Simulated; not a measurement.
**Simulated STM of Pd(100)-(2x1)-Br, hollow site**

Aim: Tersoff-Hamann images and vacuum spectra of Pd(100)-(2x1)-Br, hollow site.

Method: plane-wave DFT, PBE, built-in PAW, in the first sound run; inputs show where later runs differ.

Report form: the programs' logs are mostly left out.

## Step 1: The starting structure

The cell holds 9 atoms: 8 Pd and 1 Br. Cell: a = 5.501 Å, b = 2.751 Å, c = 24.622 Å, α = 90.0°, β = 90.0°, γ = 90.0°. Vacuum lies along c.

## Step 2: Relaxation

The structure is relaxed first, because levels and dipoles at a surface follow the positions of the outer atoms.

The input, input.yaml:

```yaml
crystal:
  lattice:
    - [5.5012907576, 0.0, 0.0]
    - [0.0, 2.7506453788, 0.0]
    - [0.0, 0.0, 24.6220083939]
  atoms:
    - { symbol: Pd, position: [0.25, 0.5, 0.3452196045] }
    - { symbol: Pd, position: [0.75, 0.5, 0.3452196045] }
    - { symbol: Pd, position: [0.0, 0.0, 0.4242139728] }
    - { symbol: Pd, position: [0.5, 0.0, 0.4242139728] }
    - { symbol: Pd, position: [0.25, 0.5, 0.5032083412] }
    - { symbol: Pd, position: [0.75, 0.5, 0.5032083412] }
    - { symbol: Pd, position: [0.0, 0.0, 0.5822027095] }
    - { symbol: Pd, position: [0.5, 0.0, 0.5822027095] }
    - { symbol: Br, position: [0.25, 0.5, 0.6547803955] }
kpoints:
  mp_grid: { grid: [5, 10, 1] }
hamiltonian:
  xc: pbe
scf:
  occupations: { method: fermi_dirac, width: 0.1 }
  convergence: { dr2_threshold: 1.0e-08 }
efield:
  axis: 3
  dipole_correction: true
  ramp_position: 0.97
  ramp_width: 0.06
relax:
  f_tol: 0.015
  max_steps: 90
  constraints: [{ sites: [0, 1, 2, 3] }]
output:
  write_potential: true
  write_density: true
  volumetric_format: npy
```

Launch:

```
$ dft run input.yaml --threads 4 --pin off --max-ram 6144MiB --backend cpu --events-out ev --progress --plain --runs-dir out
```

Run time: 23 s. Hardware: 4 threads of AMD EPYC 9R45 (Zen 5), shared host; peak memory 1.2 GiB; 91 s of CPU time.

This run has no spin polarisation although its electron count is odd.

Relaxation path:

```tsv
step	energy less that of the first step (eV)	largest force component (eV/Å)
1	0.0000	0.8220
2	-0.1231	0.2893
3	-0.1451	0.1066
4	-0.1489	0.0050
```

Forces are held to the 4 operations that the run works with; a distortion that breaks them can't arise in this run.

The atoms that moved most (Å):

```tsv
atom	dx	dy	dz	length
Br9	0.000	0.000	0.357	0.357
Pd8	0.020	0.000	0.133	0.135
Pd7	-0.020	0.000	0.133	0.135
Pd6	0.000	0.000	0.081	0.081
Pd5	0.000	0.000	0.041	0.041
```

Numbers from this step:

```yaml
energy_at_zero_smearing: -58563.7960 eV
work_function_upper_face: 4.928 eV
work_function_lower_face: 5.117 eV
dipole_along_the_normal: 0.01584 e·Å
step_between_the_vacuum_levels: -0.1894 eV
```

The relaxation took 4 steps and lowered the energy by 0.15 eV; the largest force on the free atoms ends at 0.0050 eV/Å.

The work function of the upper face is 4.93 eV.

## Step 3: Band densities for the images

This step: plane-wave DFT, PBE, built-in PAW; Tersoff-Hamann images.

In the Tersoff-Hamann model the current follows the density of the states between the Fermi level and the bias, at the tip's place. That density is a faint tail, so the mesh is dense, empty bands are added and converged tightly, and narrow windows give the spectrum.

The input, input.yaml:

```yaml
crystal:
  lattice:
    - [5.5012907576, 0.0, 0.0]
    - [0.0, 2.7506453788, 0.0]
    - [0.0, 0.0, 24.6220083939]
  atoms:
    - { symbol: Pd, position: [0.25, 0.5, 0.3452196045] }
    - { symbol: Pd, position: [0.75, 0.5, 0.3452196045] }
    - { symbol: Pd, position: [0.0, 0.0, 0.4242139728] }
    - { symbol: Pd, position: [0.5, 0.0, 0.4242139728] }
    - { symbol: Pd, position: [0.25, 0.5, 0.5048855552] }
    - { symbol: Pd, position: [0.75, 0.5, 0.5064816919] }
    - { symbol: Pd, position: [-0.0036532903, 0.0, 0.5876113228] }
    - { symbol: Pd, position: [0.5036532903, 0.0, 0.5876113228] }
    - { symbol: Br, position: [0.25, 0.5, 0.6692771794] }
kpoints:
  mp_grid: { grid: [12, 22, 1] }
hamiltonian:
  xc: pbe
scf:
  occupations: { method: fermi_dirac, width: 0.05 }
  convergence: { dr2_threshold: 1.0e-09 }
  n_extra_bands: 20
efield:
  axis: 3
  dipole_correction: true
  ramp_position: 0.97
  ramp_width: 0.06
output:
  band_densities:
    - { e_range: [-0.3, 0] }
    - { e_range: [-1.0, 0] }
    - { e_range: [-2.0, 0] }
    - { e_range: [0, 0.3] }
    - { e_range: [0, 1.0] }
    - { e_range: [0, 2.0] }
    - { e_range: [-2.0, -1.8] }
    - { e_range: [-1.8, -1.6] }
    - { e_range: [-1.6, -1.4] }
    - { e_range: [-1.4, -1.2] }
    - { e_range: [-1.2, -1.0] }
    - { e_range: [-1.0, -0.8] }
    - { e_range: [-0.8, -0.6] }
    - { e_range: [-0.6, -0.4] }
    - { e_range: [-0.4, -0.2] }
    - { e_range: [-0.2, 0.0] }
    - { e_range: [0.0, 0.2] }
    - { e_range: [0.2, 0.4] }
    - { e_range: [0.4, 0.6] }
    - { e_range: [0.6, 0.8] }
    - { e_range: [0.8, 1.0] }
    - { e_range: [1.0, 1.2] }
    - { e_range: [1.2, 1.4] }
    - { e_range: [1.4, 1.6] }
    - { e_range: [1.6, 1.8] }
    - { e_range: [1.8, 2.0] }
  band_residual_tolerance: 0.0001
  dos: { projected: true, e_range: [-5, 4] }
  write_potential: true
  write_density: true
  volumetric_format: npy
```

Wall time 43 s (4 threads); peak memory 3.2 GiB.

Numbers from this step:

```
energy at zero smearing        : -58563.7366 eV
work function, upper face      : 5.015 eV
work function, lower face      : 5.125 eV
dipole along the normal        : 0.009254 e·Å
decay constant at -0.3 V       : 1.312 Å⁻¹
decay constant at -1 V         : 1.344 Å⁻¹
decay constant at -2 V         : 1.370 Å⁻¹
decay constant at +0.3 V       : 1.253 Å⁻¹
decay constant at +1 V         : 1.182 Å⁻¹
decay constant at +2 V         : 1.107 Å⁻¹
step between the vacuum levels : -0.1107 eV
```

Tip height over the top atom over a1 and a2. Constant current at the density 9.738e-08 e/Å^3, sample bias +0.3 V.

Ten even steps from '0' (4.63 Å) to '9' (5.19 Å):
```
67899999876431000134
67899999876431000134
67899999876431000134
67899999876431000134
67899999876531000135
67899999876531000135
67899999876532000235
67899999876532000235
67899999876532000235
67899999876532000235
67899999876532000235
67899999876532000235
67899999876532000235
67899999876531000135
67899999876531000135
67899999876431000134
67899999876431000134
67899999876431000134
67899999876431000134
67899999876431000134
```
Columns: a1 from 0 to 0.95; rows upwards: a2 from 0 to 0.95.

Tip height over the top atom over a1 and a2. Constant current at the density 4.937e-05 e/Å^3, sample bias -1 V.

Ten even steps from '0' (2.03 Å) to '9' (3.30 Å):
```
67889998876542000245
67889998876542000245
67899999876542101245
77899999877542101245
78899999887643101346
78899999887643101346
78999999987643101346
78999999987653111356
78999999987653111356
78999999987653111356
78999999987653111356
78999999987653111356
78999999987643101346
78899999887643101346
78899999887643101346
77899999877542101245
67899999876542101245
67889998876542000245
67889998876542000245
67889998876542000245
```
Columns: a1 from 0 to 0.95; rows upwards: a2 from 0 to 0.95.

Tip height over the top atom over a1 and a2. Constant current at the density 7.023e-05 e/Å^3, sample bias -2 V.

Ten even steps from '_' (2.04 Å) to '@' (3.30 Å):
```
**##%%%%@@@@@@%%%%##**++--::______::--++
**##%%%%@@@@@@%%%%##**++==::______::==++
**##%%@@@@@@@@@@%%##**++==::______::==++
####%%@@@@@@@@@@%%####++==::..__..::==++
##%%%%@@@@@@@@@@%%%%##++==::..__..::==++
##%%%%@@@@@@@@@@%%%%##**==--..__..--==**
##%%@@@@@@@@@@@@@@%%##**==--..__..--==**
##%%@@@@@@@@@@@@@@%%##**==--......--==**
##%%@@@@@@@@@@@@@@%%##**++--......--++**
##%%@@@@@@@@@@@@@@%%##**++--......--++**
##%%@@@@@@@@@@@@@@%%##**++--......--++**
##%%@@@@@@@@@@@@@@%%##**==--......--==**
##%%@@@@@@@@@@@@@@%%##**==--..__..--==**
##%%%%@@@@@@@@@@%%%%##**==--..__..--==**
##%%%%@@@@@@@@@@%%%%##++==::..__..::==++
####%%@@@@@@@@@@%%####++==::..__..::==++
**##%%@@@@@@@@@@%%##**++==::______::==++
**##%%%%@@@@@@%%%%##**++==::______::==++
**##%%%%@@@@@@%%%%##**++--::______::--++
**##%%%%@@@@@@%%%%##**++--::______::--++
```
Columns: a1 from 0 to 0.95; rows upwards: a2 from 0 to 0.95.

Tip height over the top atom over a1 and a2. Constant current at the density 2.944e-07 e/Å^3, sample bias -2 V.

Ten even steps from '0' (4.64 Å) to '9' (5.19 Å):
```
67889998876431000134
67889998876431000134
67899999876431000134
67899999876431000134
67899999876531000135
67899999876532000235
67899999876532000235
67899999876532000235
67899999876532000235
67899999876532000235
67899999876532000235
67899999876532000235
67899999876532000235
67899999876532000235
67899999876531000135
67899999876431000134
67899999876431000134
67889998876431000134
67889998876431000134
67889998876431000134
```
Columns: a1 from 0 to 0.95; rows upwards: a2 from 0 to 0.95.

Density over a1 and a2. Constant height 5 Å over the top atom, sample bias -0.3 V.

Ten even steps from '0' (0.52 × 1e-7 e/Å³) to '9' (1.99 × 1e-7 e/Å³):
```
35678887653210000012
35678887653210000012
45678887654210000012
45678887654210000012
45788988754210000012
45789998754310000013
46789998764310000013
46789998764311000113
46789998764311000113
46789998764311000113
46789998764311000113
46789998764311000113
46789998764310000013
45789998754310000013
45788988754210000012
45678887654210000012
45678887654210000012
35678887653210000012
35678887653210000012
35678887653210000012
```
Columns: a1 from 0 to 0.95; rows upwards: a2 from 0 to 0.95.

The local density of states 4 A over the top atom by energy, zero at the Fermi level; values in e/(Å³ eV):

```tsv
energy (eV)	mean over the cell	over Br (atom 9)	over Pd (atom 7)
-1.90	7.0e-7	1.6e-6	5.2e-7
-1.70	7.3e-7	1.4e-6	6.1e-7
-1.50	1.3e-6	2.7e-6	1.1e-6
-1.30	1.4e-6	2.8e-6	1.2e-6
-1.10	1.7e-6	3.3e-6	1.5e-6
-0.90	1.6e-6	2.9e-6	1.5e-6
-0.70	2.7e-6	5.3e-6	2.3e-6
-0.50	2.7e-6	4.8e-6	2.5e-6
-0.30	4.4e-6	8.2e-6	4.0e-6
-0.10	5.2e-6	1.1e-5	4.2e-6
0.10	4.1e-6	7.8e-6	3.6e-6
0.30	3.3e-6	6.4e-6	2.9e-6
0.50	3.7e-6	6.4e-6	3.3e-6
0.70	6.3e-6	1.1e-5	5.9e-6
0.90	5.0e-6	9.4e-6	4.5e-6
1.10	4.7e-6	8.8e-6	4.3e-6
1.30	6.2e-6	1.1e-5	5.7e-6
1.50	2.7e-6	4.9e-6	2.3e-6
1.70	6.8e-6	1.3e-5	6.1e-6
1.90	1.1e-5	1.8e-5	1.1e-5
```

States from 0 to 2 eV. The planar mean of the window's density by height over the top atom:

```tsv
height over the top atom (Å)	planar mean of the window's density (e/Å³)
1.50	0.00268
1.75	0.00153
2.00	8.8e-4
2.25	5.1e-4
2.50	3.0e-4
2.75	1.7e-4
3.00	9.9e-5
3.25	5.7e-5
3.50	3.3e-5
3.75	1.9e-5
4.00	1.1e-5
4.25	6.2e-6
4.50	3.6e-6
4.75	2.1e-6
5.00	1.2e-6
5.25	6.9e-7
5.50	4.0e-7
5.75	2.3e-7
6.00	1.4e-7
6.25	8.0e-8
6.50	4.7e-8
6.75	2.8e-8
```

Projected DOS per atom over height of the atomic layer and energy from the Fermi level. Layers: Pd2 Pd2 Pd2 Pd2 Br from below.

Ten even steps from '_' (0.01 states/eV) to '@' (2.88 states/eV), each cell a mean:
```
__________
__________
__________
__________
__________
__________
________..
__________
__________
++****==..
%%%%####::
@@++++@@..
##++++%%..
@@++**%%..
%%==++##..
##@@@@**..
++++##++::
++==++++::
++******--
==%%++==--
--@@%%--++
__----::++
```
Columns: height of the atomic layer (Å) from 8.5 to 16.5; rows upwards: energy from the Fermi level (eV) from -4.97 to 3.92.

Band density in the ca plane at fractional y = 0.500, with atoms of Pd and Br within 0.2 Å of it.

Ten steps, logarithmic in the rise over the least value, from '0' (0.00 Å⁻³) to '9' (0.59 Å⁻³), each cell a mean:
```
12222100010123321011110000000000000000000000
35666410000257764100000000000000000000000000
46888620001479986200000000000000000000000000
47899630001479996300000000000000000000000000
46888620001479986200000000000000000000000000
35666310000256664100000000000000000000000000
12222100010123321011110000000000000000000000
11111001110011110011110012210000000000000000
23444200100145543100100233321000000000000000
36777510001378885200002444432100000000000000
47898620001489996310013430442100000000000000
47898620001489996310003431442100000000000000
36777510001378885200002444432100000000000000
23444200100145543100100233321000000000000000
11111001110011110011110012110000000000000000
```
Columns run along c (16.0 Å, from fractional 0.30 to 0.95 of the cell), rows up along a (5.5 Å). Atoms in or near the plane, at fractional coordinates: Pd at (0.35, 0.25), Pd at (0.35, 0.75), Pd at (0.50, 0.25), Pd at (0.51, 0.75), Br at (0.67, 0.25).

Band density in the ca plane at fractional y = 0.500, with atoms of Pd and Br within 0.2 Å of it.

Values in Å⁻³, 8 rows by 16 columns, each cell a mean:
```
0.1 0.1 0.0 0.0 0.1 0.1 0.0 0.0 0.0 0.0 0.0 0.0 0.0 0.0 0.0 0.0
0.6 1.1 0.1 0.0 0.4 0.8 0.0 0.0 0.0 0.0 0.0 0.0 0.0 0.0 0.0 0.0
0.4 0.8 0.1 0.0 0.3 0.6 0.0 0.0 0.0 0.0 0.0 0.0 0.0 0.0 0.0 0.0
0.1 0.1 0.0 0.0 0.0 0.1 0.0 0.0 0.0 0.0 0.0 0.0 0.0 0.0 0.0 0.0
0.1 0.2 0.0 0.0 0.1 0.1 0.0 0.0 0.0 0.1 0.0 0.0 0.0 0.0 0.0 0.0
0.6 1.2 0.1 0.0 0.6 0.9 0.1 0.0 0.1 0.1 0.0 0.0 0.0 0.0 0.0 0.0
0.4 0.8 0.1 0.0 0.4 0.7 0.0 0.0 0.1 0.1 0.0 0.0 0.0 0.0 0.0 0.0
0.1 0.1 0.0 0.0 0.0 0.1 0.0 0.0 0.0 0.0 0.0 0.0 0.0 0.0 0.0 0.0
```
Columns run along c (16.0 Å, from fractional 0.30 to 0.95 of the cell), rows up along a (5.5 Å). Atoms in or near the plane, at fractional coordinates: Pd at (0.35, 0.25), Pd at (0.35, 0.75), Pd at (0.50, 0.25), Pd at (0.51, 0.75), Br at (0.67, 0.25).

Band density in the ca plane at fractional y = 0.500, with atoms of Pd and Br within 0.2 Å of it.

Ten steps, logarithmic in the rise over the least value, from '0' (0.0 Å⁻³) to '9' (3.0 Å⁻³), each cell a mean:
```
23433211221123321112211000000000000000000000
35676421111246653112211000000000000000000000
47899631012468875211111000000000000000000000
58999741002479986310110000000000000000000000
47898631012468875211111000000000000000000000
35666421111246653112211000000000000000000000
23333211221123321112211000000000000000000000
22322111221112211112210011110000000000000000
24554311111234542112111233321000000000000000
46887531111367764211101344331000000000000000
58999741012589986310002430332000000000000000
58999741012589986310002430332000000000000000
46787531111367764211101344331000000000000000
24554311111234532112111233321000000000000000
22322111221112211112210011110000000000000000
```
Columns run along c (16.0 Å, from fractional 0.30 to 0.95 of the cell), rows up along a (5.5 Å). Atoms in or near the plane, at fractional coordinates: Pd at (0.35, 0.25), Pd at (0.35, 0.75), Pd at (0.50, 0.25), Pd at (0.51, 0.75), Br at (0.67, 0.25).

By hand: a state at energy E under a flat barrier decays with κ = 0.512 √(barrier in eV) Å⁻¹. For the window at +0.3 V the mean barrier is 5.01 − (+0.15) = 4.86 eV, so κ = 1.13 Å⁻¹ for states at the zone centre; the fit gives 1.25 Å⁻¹. It is larger, as for states with momentum along the surface, which decay faster.

Over the biases and setpoints the corrugation runs from 0.53 to 1.6 Å.

## Step 4: The same run with other settings

A run with a changed input: it repeats the earlier run that gave the images with kpoints.mp_grid.grid from [12, 22, 1] to [3, 6, 1]; its output block differs too.

input.yaml, the sections that differ from step 3:

```yaml
kpoints:
  mp_grid: { grid: [3, 6, 1] }
output:
  band_densities: [{ e_range: [-1.0, 0] }, { e_range: [0, 1.0] }]
  write_potential: true
  write_density: true
  volumetric_format: npy
# crystal, hamiltonian, scf, efield: as in step 3
```

Wall time 4 s (4 threads); peak memory 1.1 GiB; 14 s of CPU time.

```tsv
quantity	this run	earlier run	difference
work function, upper face (eV)	5.127	5.015	0.11
dipole along the normal (e·Å)	0.001111	0.009254	-0.0081
decay constant at -1 V (Å⁻¹)	1.327	1.344	-0.017
corrugation at -1 V, setpoint from 3 Å (Å)	1.206	1.265	-0.059
decay constant at +1 V (Å⁻¹)	1.199	1.182	0.017
corrugation at +1 V, setpoint from 3 Å (Å)	1.511	1.415	0.096
```

What moves beyond 0.01 in its unit (for the dipole 0.5 % and 5e-5 e·Å, for corrugations under 0.1 Å a tenth of their size): dipole along the normal (-0.00814 e·Å), work function, upper face (+0.113 eV), corrugation at +1 V, setpoint from 3 Å (+0.0959 Å), corrugation at -1 V, setpoint from 3 Å (-0.0591 Å) and decay constant at +1 V (+0.0174 Å⁻¹), among others.

The change shows in the results, which are not taken further.

(Continued in part 2 of 2.)

[Logs are printed without paths, hosts, clocks, repeated set-up lines and the standing remarks that a program may print on its own settings, such as how far it seeks lower states.]

[Hosts, paths, dates, database ids (printed as entryN), source tags and the programs' standing remarks are cut or masked in the printed files.]
